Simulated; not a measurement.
# BaS (model cell, started as NiAs type): from the cell to its phonons

Aim: the vibrations of BaS (model cell, started as NiAs type), their spectra, and whether the structure is stable.

Calculated with an electronic-structure code; DFT PBEsol, scalar-relativistic, plane waves, PAW; PAW set soft_1.

The structure was built from a prototype and need not be the compound's stable phase.

## Step 1: Set-up

It takes space group P6_3/mmc (No. 194, hexagonal). Conventional cell: a = 4.376 Å, b = 4.376 Å, c = 7.002 Å, α = 90.00°, β = 90.00°, γ = 120.00°. Nearest to Ba lie 6 S at 3.07 Å. S has 6 Ba at 3.07 Å nearest. Farther neighbours and most contacts between anions are not listed.

## Step 2: Relaxation

Harmonic phonons are second derivatives at a point where the forces vanish, and they are wanted at zero stress, so atoms and cell are relaxed first.

File input.yaml:

```yaml
crystal:
  lattice:
    - [4.376, 0.0, 0.0]
    - [-2.188, 3.78973, 0.0]
    - [0.0, 0.0, 7.0016]
  atoms:
    - { symbol: Ba, position: [0.0, 0.0, 0.0] }
    - { symbol: Ba, position: [0.0, 0.0, 0.5] }
    - { symbol: S, position: [0.333333, 0.666667, 0.25] }
    - { symbol: S, position: [0.666667, 0.333333, 0.75] }
kpoints:
  mp_grid: { grid: [6, 6, 4] }
hamiltonian:
  xc: pbesol
  pseudopotentials: { kind: paw, paw: { folder: soft_1 }, xc_functional: pbe }
scf:
  occupations: { method: gaussian, width: 0.02 }
output:
  forces: true
  stress: true
  eigenvalues: true
  write_density: true
  write_potential: true
  elf: true
  volumetric_format: npy
relax:
  adjacent_minimum: "off"
  f_tol: 0.005
  max_steps: 80
  cell: { stress_tol: 0.05 }
```

Launch:

```
$ dft run input.yaml --threads 4 --pin off --max-ram 10240MiB --backend cpu --events-out ev --progress --plain --runs-dir out
```

Numbers of over 12 decimals in the logs are rounded to 6 here.

Output:

```text
Warning: the atoms were moved onto the symmetric positions of the space group found under crystal.symmetry.tolerance 1.0e-5 (fractional; no operation is sought that the atoms, as they stand in a round, miss by more than twice it, and no atom is moved by as much as it), and the run uses the moved positions. Before a round's move an operation carried an atom to 4.38e-6 Å from where it should land, the largest such dist [...]
Engine: dft, aarch64-unknown-linux-gnu
Pseudopotentials: kind: paw
Pseudopotential: Ba, paw, valence charge 10, recommended cutoff 420 eV (normal), soft_1/Ba.paw
Pseudopotential: S, paw, valence charge 6, recommended cutoff 420 eV (normal), soft_1/S.paw
Functional definition: PBEsol
  exchange = pbesol_x
  correlation = pbesol_c
Crystal: 4 atoms, lattice volume = 116.114 Å³
Basis set: ecut = 420 eV, 2297 PW (Γ), exchange–correlation on 60×60×96 points (8 copies of the dense FFT grid, shifted against one another)
Bands: 20, of which v1, the nominal top of the filled ones, is band 16 counted from 1 (15 counted from 0)
Symmetry: 24 space group operations
Space group: P63/mmc (ITA 194), of the structure as read, at distance tolerance 4.9e-5 Å
k-points: 21 of 144
Non-local potential: Ba, projectors of the file, l = 0: 3, l = 1: 2, l = 2: 2, l = 3: 2
Non-local potential: S, projectors of the file, l = 0: 2, l = 1: 2, l = 2: 1
PAW form: soft (Blöchl's): semilocal exchange-correlation on the pseudo side does not see the compensation charge
PAW frozen core: Ba, regenerated for the run's functional, and the local potential with it (the file was generated under x = pbe(κ = 0.804, μ = 0.219515), c = pbe(β = 0.066725))
PAW frozen core: S, regenerated for the run's functional, and the local potential with it (the file was generated under x = pbe(κ = 0.804, μ = 0.219515), c = pbe(β = 0.066725))
PAW one-centre angular grid: Ba, 194 points (default); XC on 64 Gauss nodes
PAW one-centre angular grid: S, 110 points (default); XC on 64 Gauss nodes
Initial density: superposition of atomic densities (chi_scale 0.1, normalization cell, long waves kept (reshape's long-wave potential 0.00 eV rms))
Initial wavefunctions: pseudopotential atomic-orbital guess
Functional: x = pbesol(κ = 0.804, μ = 0.123457), c = pbesol(β = 0.046)
SCF iter   1: F=—  HF=-13503.528744 eV  |F-HF|=—  |Δ(HF+E_count)|=         —  Δρ=2.37e-2  dr2=1.16e0  ethr=3.10e-3  ⟨swp⟩=9.0  Hψ=2631  notcnv=0
preconditioner: auto → Resta (q_TF=auto, 2.201 Å⁻¹)  ε∞=3.8  [insulator: Δε(μ)=1.505 eV  Ē_g=10.944 eV  σ=0.020 eV  W_gap=1.00  n_scr=22 (ndim 8)  ℏωp=18.2 eV  f_vac=0.000  D(μ)=0.00/eV (n_scr^D=0)  ε∞_Penn≈3.8]
SCF iter   2: F=—  HF=-13503.245901 eV  |F-HF|=—  |Δ(HF+E_count)|=   2.83e-1  Δρ=1.21e-2  dr2=3.29e-1  ethr=3.10e-3  ⟨swp⟩=3.7  Hψ=917  notcnv=0
SCF iter   3: F=—  HF=-13503.172235 eV  |F-HF|=—  |Δ(HF+E_count)|=   7.37e-2  Δρ=3.54e-3  dr2=2.49e-2  ethr=1.03e-3  ⟨swp⟩=3.5  Hψ=858  notcnv=0
SCF iter   4: F=—  HF=-13503.176319 eV  |F-HF|=—  |Δ(HF+E_count)|=   4.08e-3  Δρ=7.83e-4  dr2=1.10e-3  ethr=7.77e-5  ⟨swp⟩=2.2  Hψ=647  notcnv=0
SCF iter   5: F=—  HF=-13503.177140 eV  |F-HF|=—  |Δ(HF+E_count)|=   8.21e-4  Δρ=1.49e-4  dr2=3.03e-5  ethr=3.43e-6  ⟨swp⟩=2.8  Hψ=770  notcnv=0
SCF iter   6: F=—  HF=-13503.177193 eV  |F-HF|=—  |Δ(HF+E_count)|=   5.22e-5  Δρ=2.65e-5  dr2=8.25e-7  ethr=9.46e-8  ⟨swp⟩=2.7  Hψ=760  notcnv=0
SCF iter   7: F=-13503.177194 eV  HF=-13503.177194 eV  |F-HF|=1.66e-8  |Δ(HF+E_count)|=   1.52e-6  Δρ=3.83e-6  dr2=2.27e-8  ethr=3.13e-10  ⟨swp⟩=12.9  Hψ=3768  notcnv=0
SCF 1 converged in 7 iterations: F = -13503.177194 eV  dr2 = 2.27e-8
  greatest PAW one-centre occupation: 0.956 electrons in one spin orbital (limit 2), on the Ba atom at site 1 (counted from 0), in its partial waves of l = 0
relax step   1: F+E_penalty+E_count = -13503.17719408 eV  Δ(F+E_penalty+E_count) = +0.000e0 eV  max|allowed force component| = 7.401e-17 eV/Å  Δτ_max = 0.0000 Å  P = +5.035 GPa  Ω = 116.114 Å³  (7 SCF iters, dr2 threshold 1.00e-7 eV, accepted)
Crystal: 4 atoms, lattice volume = 124.663 Å³
Basis set: ecut = 420 eV, 2443 PW (Γ), exchange–correlation on 60×60×96 points (8 copies of the dense FFT grid, shifted against one another)
Initial density: handed on by an earlier stage of this run
Initial wavefunctions: those handed on with the density
iter 1 solved again at ethr=1.74e-5 eV; its pass at ethr=3.10e-3 eV (dr2=5.58e-3 eV) is discarded
SCF iter   1: F=—  HF=-13503.419404 eV  |F-HF|=—  |Δ(HF+E_count)|=         —  Δρ=1.77e-3  dr2=6.12e-3  ethr=1.74e-5  ⟨swp⟩=2.2  Hψ=3126  notcnv=0
preconditioner: auto → Resta (q_TF=auto, 2.175 Å⁻¹)  ε∞=3.6  [insulator: Δε(μ)=2.198 eV  Ē_g=10.923 eV  σ=0.020 eV  W_gap=1.00  n_scr=22 (ndim 8)  ℏωp=17.6 eV  f_vac=0.001  D(μ)=0.00/eV (n_scr^D=0)  ε∞_Penn≈3.6]
SCF iter   2: F=—  HF=-13503.419141 eV  |F-HF|=—  |Δ(HF+E_count)|=   2.63e-4  Δρ=1.07e-3  dr2=2.36e-3  ethr=1.74e-5  ⟨swp⟩=1.1  Hψ=428  notcnv=0
SCF iter   3: F=—  HF=-13503.419357 eV  |F-HF|=—  |Δ(HF+E_count)|=   2.17e-4  Δρ=2.21e-4  dr2=9.86e-5  ethr=7.37e-6  ⟨swp⟩=3.0  Hψ=830  notcnv=0
SCF iter   4: F=—  HF=-13503.419449 eV  |F-HF|=—  |Δ(HF+E_count)|=   9.11e-5  Δρ=7.96e-5  dr2=1.44e-5  ethr=3.08e-7  ⟨swp⟩=2.0  Hψ=546  notcnv=0
SCF iter   5: F=-13503.419459 eV  HF=-13503.419459 eV  |F-HF|=3.66e-7  |Δ(HF+E_count)|=   1.05e-5  Δρ=1.20e-5  dr2=2.02e-7  ethr=1.25e-9  ⟨swp⟩=10.1  Hψ=3625  notcnv=0
SCF 2 converged in 5 iterations: F = -13503.419459 eV  dr2 = 2.02e-7
relax step   2: F+E_penalty+E_count = -13503.41945942 eV  Δ(F+E_penalty+E_count) = -2.423e-1 eV  max|allowed force component| = 6.708e-17 eV/Å  Δτ_max = 0.0000 Å  P = +1.108 GPa  Ω = 124.663 Å³  energy of the carried Pulay correction = -1.642e-3 eV  (5 SCF iters, dr2 threshold 4.00e-7 eV, accepted)
Crystal: 4 atoms, lattice volume = 126.437 Å³
Basis set: ecut = 420 eV, 2467 PW (Γ), exchange–correlation on 60×60×96 points (8 copies of the dense FFT grid, shifted against one another)
iter 1 solved again at ethr=1.08e-5 eV; its pass at ethr=3.10e-3 eV (dr2=3.45e-3 eV) is discarded
SCF iter   1: F=—  HF=-13503.480529 eV  |F-HF|=—  |Δ(HF+E_count)|=         —  Δρ=1.75e-3  dr2=3.82e-3  ethr=1.08e-5  ⟨swp⟩=2.5  Hψ=3163  notcnv=0
preconditioner: auto → Resta (q_TF=auto, 2.170 Å⁻¹)  ε∞=3.6  [insulator: Δε(μ)=2.253 eV  Ē_g=10.873 eV  σ=0.020 eV  W_gap=1.00  n_scr=22 (ndim 8)  ℏωp=17.5 eV  f_vac=0.000  D(μ)=0.00/eV (n_scr^D=0)  ε∞_Penn≈3.6]
SCF iter   2: F=—  HF=-13503.480814 eV  |F-HF|=—  |Δ(HF+E_count)|=   2.84e-4  Δρ=1.01e-3  dr2=1.33e-3  ethr=1.08e-5  ⟨swp⟩=1.0  Hψ=430  notcnv=0
SCF iter   3: F=—  HF=-13503.481287 eV  |F-HF|=—  |Δ(HF+E_count)|=   4.74e-4  Δρ=1.28e-4  dr2=3.58e-5  ethr=4.15e-6  ⟨swp⟩=2.6  Hψ=799  notcnv=0
SCF iter   4: F=—  HF=-13503.481325 eV  |F-HF|=—  |Δ(HF+E_count)|=   3.76e-5  Δρ=4.63e-5  dr2=4.75e-6  ethr=1.12e-7  ⟨swp⟩=2.9  Hψ=713  notcnv=0
SCF iter   5: F=-13503.481325 eV  HF=-13503.481324 eV  |F-HF|=1.74e-7  |Δ(HF+E_count)|=   2.40e-7  Δρ=1.10e-5  dr2=1.97e-7  ethr=1.25e-9  ⟨swp⟩=8.8  Hψ=3374  notcnv=0
SCF 3 converged in 5 iterations: F = -13503.481325 eV  dr2 = 1.97e-7
relax step   3: F+E_penalty+E_count = -13503.48132458 eV  Δ(F+E_penalty+E_count) = -6.187e-2 eV  max|allowed force component| = 5.320e-17 eV/Å  Δτ_max = 0.0000 Å  P = +0.328 GPa  Ω = 126.437 Å³  energy of the carried Pulay correction = -1.959e-3 eV  (5 SCF iters, dr2 threshold 4.00e-7 eV, accepted)
[...]
relax step   4: F+E_penalty+E_count = -13503.48243310 eV  Δ(F+E_penalty+E_count) = -1.109e-3 eV  max|allowed force component| = 1.434e-16 eV/Å  Δτ_max = 0.0000 Å  P = +0.016 GPa  Ω = 127.355 Å³  energy of the carried Pulay correction = -2.127e-3 eV  (4 SCF iters, dr2 threshold 4.00e-7 eV, accepted)
[...]
relax step   5: F+E_penalty+E_count = -13503.48522362 eV  Δ(F+E_penalty+E_count) = -2.791e-3 eV  max|allowed force component| = 9.714e-17 eV/Å  Δτ_max = 0.0000 Å  P = +0.025 GPa  Ω = 127.355 Å³  stress off target by 5.11e-2 GPa  SCF on the basis re-selected at this cell (its energy is not comparable with the rows above)  (6 SCF iters)
[...]
relax step   6: F+E_penalty+E_count = -13503.48522444 eV  Δ(F+E_penalty+E_count) = -8.157e-7 eV  max|allowed force component| = 7.401e-17 eV/Å  Δτ_max = 0.0000 Å  P = +0.001 GPa  Ω = 127.421 Å³  energy of the carried Pulay correction = -1.034e-5 eV  (4 SCF iters, dr2 threshold 6.52e-9 eV, accepted)
iter 1 solved again at ethr=1.29e-7 eV; its pass at ethr=3.10e-3 eV (dr2=4.13e-5 eV) is discarded
SCF iter   1: F=—  HF=-13503.485250 eV  |F-HF|=—  |Δ(HF+E_count)|=         —  Δρ=1.21e-6  dr2=2.53e-9  ethr=1.29e-7  ⟨swp⟩=4.1  Hψ=3925  notcnv=0
eigensolver tolerance schedule: the retry pair's looser diagonalisation over-reported the residual by 16348.68 of it (diagonalisation noise at 2.14 of the residual, at the tolerance the schedule requests for it); recorded, not acted on — ethr = c·dr2/N_el stays at c = 1.0e-1
SCF iter   2: F=—  HF=-13503.485230 eV  |F-HF|=—  |Δ(HF+E_count)|=   2.02e-5  Δρ=7.64e-7  dr2=7.29e-10  ethr=7.90e-12  ⟨swp⟩=4.0  Hψ=1134  notcnv=0
SCF iter   3: F=—  HF=-13503.485230 eV  |F-HF|=—  |Δ(HF+E_count)|=  2.15e-10  Δρ=4.51e-7  dr2=2.96e-10  ethr=2.28e-12  ⟨swp⟩=2.1  Hψ=515  notcnv=0
SCF iter   4: F=—  HF=-13503.485230 eV  |F-HF|=—  |Δ(HF+E_count)|=  3.07e-10  Δρ=2.46e-7  dr2=5.83e-11  ethr=1.00e-12  ⟨swp⟩=2.4  Hψ=724  notcnv=0
SCF iter   5: F=-13503.485230 eV  HF=-13503.485230 eV  |F-HF|=5.46e-12  |Δ(HF+E_count)|=  1.46e-11  Δρ=1.17e-7  dr2=1.20e-11  ethr=1.00e-12  ⟨swp⟩=6.4  Hψ=2001  notcnv=0
SCF 7 converged in 5 iterations: F = -13503.485230 eV  dr2 = 1.20e-11
relax step   7: F+E_penalty+E_count = -13503.48522978 eV  Δ(F+E_penalty+E_count) = -5.343e-6 eV  max|allowed force component| = 7.401e-17 eV/Å  Δτ_max = 0.0000 Å  P = +0.001 GPa  Ω = 127.421 Å³  stress off target by 1.45e-3 GPa  SCF on the basis re-selected at this cell (its energy is not comparable with the rows above)  (5 SCF iters)
basis re-selected at this cell: Δ(F+E_penalty+E_count) = -5.343e-6 eV, ΔP = -0.000 GPa vs the last step (what re-selecting the basis moved, of the pressure what is left beyond the Pulay correction that the steps carried, after the strain that the cell walked since its last selection, with what the two solves' SCF thresholds leave and, on support functions, any second-order correction that the steps lacked; it is no m [...]
SCF converged after 5 iterations
Free energy (F): -13503.485230 eV
Harris-Foulkes:  -13503.485230 eV  (|F-HF|=5.46e-12)
Internal energy: -13503.485230 eV  (E = F + TS)
E sigma→0 (E₀):  -13503.485230 eV
Fermi energy:    7.134286 eV
--- Per-component energies (eV) ---
  E_band       = -99.096386
  E_kinetic    = 531.521963
  E_local      = -867.106956  (includes V_loc(G=0)·N_el)
  E_nonlocal   = 257.900551
  E_hartree    = 253.769499
  E_xc         = -570.897490
  E_vxc        = -423.824158  (∫ρ·V_xc dr)
  E_paw        = -11405.064407  (= ΣΔE_a)
  E_vpaw       = -105.126796  (= ΣTr[D̂ρ^β])
  E_aug_tail   = -0.000005  (compensation charges beyond the density's cutoff)
  E_ewald      = -1704.035157
  E_core_change = 0.426774  (= ΣΔE_core)
  E_smearing   = -0.000000  (= −TS)
  E_closure    = 0.000000  (closes the sum)
  Σ components = -13503.485230   (vs F -13503.485230, Δ=0.00e0)
--- Forces (eV/Å), atoms counted from 1 ---
  atom   1  Ba    -0.00000000    -0.00000000    -0.00000000
  atom   2  Ba     0.00000000    -0.00000000     0.00000000
  atom   3  S      0.00000000    -0.00000000     0.00000000
  atom   4  S      0.00000000     0.00000000     0.00000000
  max |Σ_I F_I| component: 1.85e-17 eV/Å
--- Stress (GPa, compression-positive) ---
        0.000317       0.000000       0.000000
       -0.000000       0.000317       0.000000
        0.000000       0.000000       0.001450
  P = ⅓ Tr σ = 0.0007 GPa (0.007 kbar)
--- Band table (eV; the first three rows and the last of 21) ---
  k-point 0: bands = [... 12 lower, 5.0407, 5.8522, 6.0034, 6.0034, 8.2769, 9.6652, 10.1046, 10.1046]
  k-point 1: bands = [... 12 lower, 5.1568, 5.4621, 5.8272, 5.8272, 8.7463, 10.1582, 10.3004, 10.3004]
  k-point 2: bands = [... 12 lower, 5.4640, 5.4640, 5.4640, 5.4640, 9.8820, 9.8820, 10.7546, 10.7546]
  k-point 20: bands = [... 12 lower, 5.3021, 5.3021, 5.3322, 5.3322, 10.3088, 10.3088, 11.0724, 11.0724]
--- Relaxed structure (5 steps of the walk, 5 accepted, 2 SCFs on fresh bases) ---
  F+E_penalty+E_count = -13503.48522978 eV   max|allowed force component| = 7.401e-17 eV/Å   (the final SCF, on the basis selected at the relaxed cell)
  cell:  # Å, volume = 127.4209 Å³
    - [4.375874, 0, 0.0]
    - [-2.187937, 3.789618, 0.0]
    - [0.0, 0.0, 7.683878]
  atoms:
    - { symbol: Ba, position: [0, 0, 0] }
    - { symbol: Ba, position: [0, 0, 0.5] }
    - { symbol: S, position: [0.333333, 0.666667, 0.25] }
    - { symbol: S, position: [0.666667, 0.333333, 0.75] }
```

Run time: 7.3 s. Hardware: 4 threads of Arm Neoverse V2, shared host; peak memory 0.41 GiB; 26 s of CPU time.

The steps of the relaxation:

| step | energy less that of the first step (eV) | largest force component (eV/Å) | pressure (GPa) | volume (Å³) |
| --- | --- | --- | --- | --- |
| 1 | 0.0000 | 0.0000 | 5.04 | 116.11 |
| 2 | -0.2423 | 0.0000 | 1.11 | 124.66 |
| 3 | -0.3041 | 0.0000 | 0.33 | 126.44 |
| 4 | -0.3052 | 0.0000 | 0.02 | 127.36 |
| 5* | -0.3080 | 0.0000 | 0.03 | 127.36 |
| 6 | -0.3080 | 0.0000 | 0.00 | 127.42 |
| 7* | -0.3080 | 0.0000 | 0.00 | 127.42 |

Relaxation steps marked * repeat the geometry before them on a plane-wave basis chosen anew for their cell, so energy and pressure can jump there.

The run keeps the 24 symmetry operations that it works with, so distortions that break them were not tested.

| conventional cell, symmetrised | before | after | change |
| --- | --- | --- | --- |
| a (Å) | 4.376 | 4.376 | -0.0 % |
| b (Å) | 4.376 | 4.376 | -0.0 % |
| c (Å) | 7.002 | 7.684 | +9.7 % |
| volume (Å³/atom) | 29.03 | 31.86 | +9.7 % |

Numbers from this step:

- pressure: 6.95e-4 GPa
- gap on the k-mesh: 2.262 eV
- volume per atom: 31.86 Å³
- direct gap on mesh: 2.274 eV

ELF in the ac plane at fractional y = 1.000, with atoms of Ba within 0.2 Å of it. It is the smooth field of the valence electrons, not physical close to the nuclei.

Values, 24 rows by 14 columns, each cell a mean:
```
0.07 0.34 0.82 0.80 0.43 0.08 0.04 0.05 0.04 0.16 0.60 0.85 0.68 0.20
0.60 0.75 0.84 0.66 0.25 0.08 0.12 0.17 0.10 0.10 0.40 0.77 0.83 0.70
0.86 0.84 0.70 0.36 0.11 0.16 0.35 0.43 0.28 0.11 0.17 0.49 0.78 0.85
0.61 0.51 0.27 0.12 0.16 0.40 0.60 0.65 0.55 0.30 0.13 0.15 0.37 0.55
0.15 0.11 0.07 0.13 0.34 0.61 0.72 0.74 0.69 0.52 0.24 0.09 0.08 0.13
0.02 0.03 0.06 0.21 0.48 0.69 0.75 0.77 0.74 0.63 0.38 0.13 0.04 0.02
0.06 0.05 0.06 0.16 0.41 0.65 0.74 0.75 0.72 0.58 0.31 0.10 0.05 0.06
0.40 0.30 0.14 0.10 0.22 0.51 0.67 0.70 0.63 0.40 0.16 0.09 0.20 0.35
0.83 0.78 0.57 0.24 0.11 0.23 0.45 0.52 0.38 0.15 0.13 0.35 0.67 0.81
0.79 0.83 0.81 0.55 0.18 0.10 0.20 0.26 0.16 0.09 0.30 0.68 0.84 0.82
0.21 0.51 0.84 0.77 0.37 0.07 0.06 0.07 0.05 0.13 0.54 0.84 0.76 0.37
0.02 0.17 0.78 0.82 0.49 0.09 0.03 0.03 0.04 0.19 0.65 0.86 0.58 0.06
0.05 0.31 0.82 0.80 0.44 0.08 0.04 0.05 0.04 0.16 0.60 0.85 0.67 0.17
0.62 0.77 0.85 0.66 0.25 0.08 0.12 0.17 0.10 0.10 0.39 0.77 0.84 0.72
0.85 0.83 0.68 0.35 0.12 0.17 0.35 0.43 0.29 0.12 0.17 0.48 0.76 0.84
0.64 0.54 0.29 0.12 0.15 0.39 0.59 0.65 0.54 0.28 0.12 0.16 0.40 0.59
0.12 0.09 0.07 0.13 0.35 0.62 0.72 0.74 0.70 0.53 0.26 0.09 0.07 0.10
0.02 0.03 0.06 0.20 0.48 0.69 0.75 0.77 0.74 0.63 0.37 0.13 0.04 0.02
0.05 0.05 0.06 0.16 0.42 0.66 0.74 0.76 0.72 0.59 0.32 0.11 0.05 0.05
0.43 0.34 0.17 0.10 0.21 0.49 0.66 0.69 0.62 0.38 0.15 0.11 0.23 0.38
0.81 0.75 0.53 0.23 0.11 0.25 0.46 0.54 0.40 0.17 0.13 0.33 0.64 0.78
0.80 0.84 0.82 0.57 0.18 0.09 0.19 0.25 0.15 0.09 0.30 0.70 0.85 0.83
0.21 0.50 0.84 0.77 0.37 0.08 0.06 0.08 0.06 0.13 0.54 0.83 0.75 0.37
0.02 0.17 0.78 0.82 0.49 0.09 0.03 0.03 0.04 0.19 0.65 0.86 0.58 0.06
```
Columns run along a (4.4 Å), rows up along c (7.7 Å). Atoms in or near the plane, at fractional coordinates: Ba at (0.00, 0.00), Ba at (0.00, 0.50).

Valence density in the ac plane at fractional y = 1.000, with atoms of Ba within 0.2 Å of it. It is the smooth field of the valence electrons, not physical close to the nuclei.

Ten even steps from '_' (0.0 e/Å³) to '@' (1.3 e/Å³), each cell a mean:
```
++##@@++..__________::##@@**
@@@@##--..__________..==%%@@
##**--..______________::==##
::....__________________..::
____________......__________
__________........__________
____________......__________
....______________________..
++==::..______________..--++
@@@@**::____________..--##@@
**%%@@==..__________::**@@%%
--**@@++..__________::##@@++
++##@@++..__________::##@@**
@@@@##--..__________..==@@@@
##**--..______________::==**
::::..__________________..::
____________......__________
__________........__________
____________......__________
....______________________..
++==::..______________..--==
@@@@**::____________..--##@@
**%%@@==..__________::**@@%%
--**@@++..__________::##@@++
```
Columns run along a (4.4 Å), rows up along c (7.7 Å). Atoms in or near the plane, at fractional coordinates: Ba at (0.00, 0.00), Ba at (0.00, 0.50).

Electrostatic potential energy in the ac plane at fractional y = 1.000, with atoms of Ba within 0.2 Å of it. With pseudopotentials it is smooth inside the atoms' cores, unlike the true potential.

Ten even steps from '0' (-56 eV) to '9' (10 eV), each cell a mean:
```
00368999998520
12579999998742
56789999999875
88899999999988
99999999999999
99999999999999
99999999999999
88999999999998
67899999999876
34689999998753
01378999998620
00268999998510
00368999998520
12579999998742
56789999999875
88899999999988
99999999999999
99999999999999
99999999999999
88999999999998
67899999999877
23689999998753
01378999998620
00268999998510
```
Columns run along a (4.4 Å; values clipped at the 3rd and 97th percentile), rows up along c (7.7 Å). Atoms in or near the plane, at fractional coordinates: Ba at (0.00, 0.00), Ba at (0.00, 0.50).

In this step the volume went from 29.03 to 31.86 Å³/atom.

## Step 3: Bringing the structure to rest

The relaxation is repeated from its end on the same settings, as a check that it has come to rest.

input.yaml, the sections that differ from step 2:

```yaml
crystal:
  lattice:
    - [4.3758741501, 0.0, 0.0]
    - [-2.187937075, 3.7896181777, 0.0]
    - [0.0, 0.0, 7.6838782313]
  atoms:
    - { symbol: Ba, position: [0.0, 0.0, 0.0] }
    - { symbol: Ba, position: [0.0, 0.0, 0.5] }
    - { symbol: S, position: [0.3333333333, 0.6666666667, 0.25] }
    - { symbol: S, position: [0.6666666667, 0.3333333333, 0.75] }
# kpoints, hamiltonian, scf, output, relax: as in step 2
```

Output:

```text
[...]
Crystal: 4 atoms, lattice volume = 127.421 Å³
Basis set: ecut = 420 eV, 2527 PW (Γ), exchange–correlation on 60×60×108 points (8 copies of the dense FFT grid, shifted against one another)
Bands: 20, of which v1, the nominal top of the filled ones, is band 16 counted from 1 (15 counted from 0)
Symmetry: 24 space group operations
[...]
k-points: 21 of 144
[...]
--- Relaxed structure (1 steps of the walk, 1 accepted, 1 SCFs on fresh bases) ---
[...]
cell:  # Å, volume = 127.4209 Å³
    - [4.375874, -2.8867535150839256e-11, 0.0]
    - [-2.187937, 3.789618, 0.0]
    - [0.0, 0.0, 7.6838782313]
  atoms:
    - { symbol: Ba, position: [0.0, 0.0, 0.0] }
    - { symbol: Ba, position: [0.0, 0.0, 0.5] }
    - { symbol: S, position: [0.333333, 0.666667, 0.25] }
    - { symbol: S, position: [0.666667, 0.333333, 0.75] }
[key lines of the parts left out:]
SCF converged after 5 iterations
Free energy (F): -13503.485230 eV
Fermi energy:    7.134285 eV
P = ⅓ Tr σ = 0.0007 GPa (0.007 kbar)
```

Elapsed: 2.5 s, on 4 threads; peak memory 0.42 GiB.

Little changed from the start: no atom moved by 0.005 Å and no cell edge by 0.1 %.

In this step the volume went from 31.86 to 31.86 Å³/atom.

[end of part 1 of 3]

[Logs are printed without paths, hosts, clocks, repeated set-up lines and the standing remarks that a program may print on its own settings, such as how far it seeks lower states.]

[Hosts, paths, dates, database ids (printed as entryN), source tags and the programs' standing remarks are cut or masked in the printed files.]
